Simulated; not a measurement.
# I(V) of Pt(100) / 5.0 Å / 3 layers Rh(100) / 4.5 Å / Pt(100), part 2 of 2

Aim: the current through Pt(100) / 5.0 Å / 3 layers Rh(100) / 4.5 Å / Pt(100) against voltage, with the density solved under bias.

unnamed code; plane-wave DFT, PBE, PAW files; density and current solved under bias between two reservoirs (Landauer), atoms on ideal sites; PAW set soft_1.

So far. Step 2 (With a voltage probe of 100 meV): The biased cycles converged, and the potential of a lead differs from one period to the next by at most 37 meV, within some hundredths of an eV as wanted.

## 3. Coherent transport alone

The probe is taken away, which leaves coherent transport: elastic scattering and the film's resonances stay, the loss of phase and energy in the film goes, and states bound in the film are filled by rule, by the side they lie on.

input.yaml

```yaml
crystal:
  lattice:
    - [2.7731313745, 0.0, 0.0]
    - [0.0, 2.7731313745, 0.0]
    - [0.0, 0.0, 74.137969239]
  atoms:
    - { symbol: Pt, position: [0.0, 0.0, 0.094418556] }
    - { symbol: Pt, position: [0.5, 0.5, 0.1208678912] }
    - { symbol: Pt, position: [0.0, 0.0, 0.1473172264] }
    - { symbol: Pt, position: [0.5, 0.5, 0.1737665616] }
    - { symbol: Pt, position: [0.0, 0.0, 0.2002158968] }
    - { symbol: Pt, position: [0.5, 0.5, 0.226665232] }
    - { symbol: Pt, position: [0.0, 0.0, 0.2531145672] }
    - { symbol: Pt, position: [0.5, 0.5, 0.2795639024] }
    - { symbol: Pt, position: [0.0, 0.0, 0.3060132377] }
    - { symbol: Pt, position: [0.5, 0.5, 0.3324625729] }
    - { symbol: Pt, position: [0.0, 0.0, 0.3589119081] }
    - { symbol: Pt, position: [0.5, 0.5, 0.3853612433] }
    - { symbol: Pt, position: [0.0, 0.0, 0.4118105785] }
    - { symbol: Rh, position: [0.5, 0.5, 0.4792524042] }
    - { symbol: Rh, position: [0.0, 0.0, 0.5033720913] }
    - { symbol: Rh, position: [0.5, 0.5, 0.5274917784] }
    - { symbol: Pt, position: [0.0, 0.0, 0.5881894215] }
    - { symbol: Pt, position: [0.5, 0.5, 0.6146387567] }
    - { symbol: Pt, position: [0.0, 0.0, 0.6410880919] }
    - { symbol: Pt, position: [0.5, 0.5, 0.6675374271] }
    - { symbol: Pt, position: [0.0, 0.0, 0.6939867623] }
    - { symbol: Pt, position: [0.5, 0.5, 0.7204360976] }
    - { symbol: Pt, position: [0.0, 0.0, 0.7468854328] }
    - { symbol: Pt, position: [0.5, 0.5, 0.773334768] }
    - { symbol: Pt, position: [0.0, 0.0, 0.7997841032] }
    - { symbol: Pt, position: [0.5, 0.5, 0.8262334384] }
    - { symbol: Pt, position: [0.0, 0.0, 0.8526827736] }
    - { symbol: Pt, position: [0.5, 0.5, 0.8791321088] }
    - { symbol: Pt, position: [0.0, 0.0, 0.905581444] }
kpoints:
  mp_grid: { grid: [7, 7, 1] }
hamiltonian:
  xc: pbe
  pseudopotentials: { kind: paw, paw: { folder: soft_1 } }
scf:
  occupations: { method: fermi_dirac, width: 0.1 }
  max_iter: 80
output:
  current_voltage:
    leads: [[5, 7], [21, 23]]
    bias: [0.5]
    kmesh: [14, 14]
    de: 0.036
    electrode_ends: [12, 16]
  write_potential: true
  write_density: true
  volumetric_format: npy
```

Run with:

```
> dft run input.yaml --threads 4 --pin off --max-ram 15360MiB --backend cpu --events-out ev --progress --plain --runs-dir out
```

Numbers of over 12 decimals in the logs are rounded to 6 here.

Log:

```text
[...]
Crystal: 29 atoms, lattice volume = 570.140 Å³
Basis set: ecut = 420 eV, 11331 PW (Γ)
Bands: 312, of which v1, the nominal top of the filled ones, is band 260 counted from 1 (259 counted from 0)
Symmetry: 8 space group operations
[...]
k-points: 10 of 49
[...]
SCF iter   1: F=—  HF=-344859.180380 eV  |F-HF|=—  |Δ(HF+E_count)|=         —  Δρ=9.60e-2  dr2=2.04e3  ethr=3.10e-3  ⟨swp⟩=6.2  Hψ=11416  notcnv=0  defer=134
[...]
SCF iter  13: F=-344845.925475 eV  HF=-344845.925475 eV  |F-HF|=5.87e-8  |Δ(HF+E_count)|=   1.27e-8  Δρ=1.87e-6  dr2=6.19e-8  ethr=1.93e-11  ⟨swp⟩=12.3  Hψ=11984  notcnv=0
SCF 1 converged in 13 iterations: F = -344845.925475 eV  dr2 = 6.19e-8
[...]
bias +0 V, iteration  1: dr2 2.87e-1 eV, mean Fermi level 16.3800 eV
bias +0 V, iteration  2: dr2 1.64e-2 eV, mean Fermi level 16.3783 eV
bias +0 V, iteration  3: dr2 3.31e-3 eV, mean Fermi level 16.3806 eV
bias +0 V, iteration  4: dr2 5.64e-4 eV, mean Fermi level 16.3809 eV
bias +0 V, iteration  5: dr2 1.70e-4 eV, mean Fermi level 16.3814 eV
bias +0 V, iteration  6: dr2 1.22e-5 eV, mean Fermi level 16.3812 eV
bias +0 V, iteration  7: dr2 4.00e-6 eV, mean Fermi level 16.3811 eV
bias +0 V, iteration  8: dr2 5.90e-7 eV, mean Fermi level 16.3811 eV
bias +0 V, iteration  9: dr2 3.95e-8 eV, mean Fermi level 16.3811 eV
bias +0.5 V, iteration  1: dr2 2.89e3 eV, mean Fermi level 16.4318 eV
bias +0.5 V, iteration  2: dr2 5.06e2 eV, mean Fermi level 16.3986 eV
bias +0.5 V, iteration  3: dr2 5.74e0 eV, mean Fermi level 16.3917 eV
bias +0.5 V, iteration  4: dr2 8.47e-1 eV, mean Fermi level 16.3909 eV
bias +0.5 V, iteration  5: dr2 1.38e-1 eV, mean Fermi level 16.3913 eV
bias +0.5 V, iteration  6: dr2 3.64e-4 eV, mean Fermi level 16.3911 eV
bias +0.5 V, iteration  7: dr2 1.98e-3 eV, mean Fermi level 16.3909 eV
bias +0.5 V, iteration  8: dr2 5.73e-4 eV, mean Fermi level 16.3910 eV
bias +0.5 V, iteration  9: dr2 6.55e-6 eV, mean Fermi level 16.3909 eV
bias +0.5 V, iteration 10: dr2 7.30e-7 eV, mean Fermi level 16.3909 eV
bias +0.5 V, iteration 11: dr2 2.13e-7 eV, mean Fermi level 16.3910 eV
bias +0.5 V, iteration 12: dr2 2.39e-8 eV, mean Fermi level 16.3909 eV
transmission: 206 of 2052 steps passed
transmission: 413 of 2052 steps passed
[...]
transmission: 2088 of 2088 steps passed
[...]
SCF converged after 13 iterations
Free energy (F): -344845.925475 eV
[...]
Internal energy: -344844.281255 eV  (E = F + TS)
E sigma→0 (E₀):  -344845.103365 eV
Entropy (-TS):   -1.644221 eV (-56.697 meV/atom)
Fermi energy:    16.375553 eV
[...]
--- Band table (eV; the first three rows and the last of 10) ---
  k-point 0: bands = [... 256 lower, 15.9285, 15.9983, 15.9985, 16.0202, 16.0650, 16.1625, 16.1627, 16.2854, ... 48 higher]
  k-point 1: bands = [... 256 lower, 15.6825, 15.7488, 15.9055, 15.9193, 15.9198, 16.0462, 16.0472, 16.1213, ... 48 higher]
  k-point 2: bands = [... 256 lower, 15.8960, 15.9585, 15.9805, 16.0813, 16.0817, 16.0876, 16.1681, 16.1689, ... 48 higher]
  k-point 9: bands = [... 256 lower, 16.9901, 17.0064, 17.0074, 17.1211, 17.3330, 17.3337, 17.4150, 18.1902, ... 48 higher]
--- Current–voltage curve ---
[...]
electrodes : end at 30.53 and 43.61 Å
  density    : 318 bands, filled at a thermal energy of 1.000e-1 eV; current at 300 K
[...]
At 0 V the conductance is 4.2085e-6 S, 5.4725e13 S/m².
  At 0.5 V, more electrons lie in bound states, which couple to no lead and are filled by their side, than have moved since 0 V: before a thin film that holds them the field can be low. See output.current_voltage.electrode_ends.
```

It took 13 min on 4 threads of Arm Neoverse V1, shared host; peak memory 4.3 GiB; 43 min of CPU time.

Numbers from this step:

- conductance at 0 V: 5.47e13 S/m²
- conductance at 0 V per cell: 0.05432 G₀
- current at 0.5 V: 1.98e-6 A
- voltage drop at 0.5 V: 0.4933 V
- I/V at the lowest positive bias, per cell: 0.05106 G₀

Cell area 7.690 Å². Table of current through one cell, I by bias:

```
bias (V)  current through one cell, I (μA)
   0.000                                 0
   0.500                              1.98
```

Curves for up to five of the biases; the window between the two Fermi levels is ±V/2. Table of transmission per spin, zone mean by energy, zero at the mean Fermi level; read off at these points:

```
energy (eV)     0 V   0.5 V
     -0.540       -  0.0185
     -0.504       -  0.0468
     -0.432       -  0.0336
     -0.396       -  0.0582
     -0.324       -  0.0417
     -0.288  0.0644  0.0633
     -0.252  0.0759  0.0740
     -0.216  0.0605  0.0426
     -0.180  0.0703  0.0301
     -0.144  0.0495  0.0343
     -0.072  0.0260  0.0803
     -0.036  0.0406  0.0559
      0.000  0.0702  0.0405
      0.036  0.0513  0.0497
      0.072  0.0434  0.0718
      0.144  0.0252  0.0487
      0.180  0.0751  0.0273
      0.216  0.0465  0.0192
      0.288  0.0297  0.0572
      0.324       -  0.0580
      0.396       -  0.0552
      0.432       -  0.0464
      0.504       -  0.0236
      0.540       -  0.0182
```

Open channels of the leads at 0 V, zone mean against energy, zero at the Fermi level:

```
energy (eV)  channels left  channels right
     -0.288           2.39            2.39
     -0.252           2.53            2.53
     -0.216           2.45            2.45
     -0.180           2.51            2.51
     -0.144           2.51            2.51
     -0.108           2.27            2.27
     -0.072           2.12            2.12
     -0.036           1.95            1.95
      0.000           1.99            1.99
      0.036           1.80            1.80
      0.072           1.54            1.54
      0.108           1.31            1.31
      0.144           1.33            1.33
      0.180           1.23            1.23
      0.216           1.23            1.23
      0.252           1.15            1.15
      0.288           1.17            1.17
```

The Hartree potential energy less that at 0 V, planar mean, 0.5 V by z:

z (Å), Hartree potential energy less that at 0 V, planar mean, 0.5 V (eV) and a bar from the least value:
```
      0.0      0.012 ###############
      2.5      0.125 ######################
      5.0      0.234 ############################
      7.5      0.259 ##############################
     10.0      0.260 ##############################
     12.5      0.259 ##############################
     15.0      0.259 ##############################
     17.5      0.257 ##############################
     20.0      0.255 ##############################
     22.5      0.258 ##############################
     25.0      0.257 ##############################
     27.5      0.256 ##############################
     30.0      0.254 ##############################
     32.5      0.162 ########################
     35.0     -0.106 ########
     37.5     -0.075 ##########
     40.0     -0.074 ##########
     42.5     -0.223 #
     45.0     -0.235 
     47.5     -0.238 
     50.0     -0.237 
     52.5     -0.236 
     55.0     -0.238 
     57.5     -0.239 
     60.0     -0.238 
     62.5     -0.239 
     65.0     -0.240 
     67.5     -0.240 
     70.0     -0.176 ####
     72.5     -0.063 ###########
```

The conductance at 0 V is 5.5e13 S/m², 11 % over the 4.9e13 S/m² of the last finished run.

## 4. Summary of results

```yaml
conductance_at_0_v_with_the_probe: 4.9e13 S/m²
current_density_at_0p5_v_with_the_probe: 2.77e13 A/m²
voltage_drop_at_0p5_v_with_the_probe: 0.493 V
```

In words: With the voltage probe the junction passes 2.8e13 A/m² at 0.5 V and has a conductance of 4.9e13 S/m² at 0 V. With 0.049 G0 per surface cell the junction is in the tunnelling regime. 98.6 % of the bias falls between the cuts in the two leads at 0.5 V, the rest at the reservoirs. On every other k-point the current with the probe differs by up to 12 % (at 0.5 V), so the mesh isn't converged. On every other k-point the current without the probe differs by up to 30 % (at 0.5 V), so the mesh isn't converged. With the voltage probe the current at 0.5 V is 1.08 times that of coherent transport alone, a difference no larger than the currents' own change on the half mesh. Spin-orbit coupling is left out, which matters for Pt. Rh(100) is stretched by 3.1 % in plane to fit Pt(100), at its own atomic volume.

[Logs are printed without paths, hosts, clocks, repeated set-up lines and the standing remarks that a program may print on its own settings, such as how far it seeks lower states.]

[Hosts, paths, dates, database ids (printed as entryN), source tags and the programs' standing remarks are cut or masked in the printed files.]
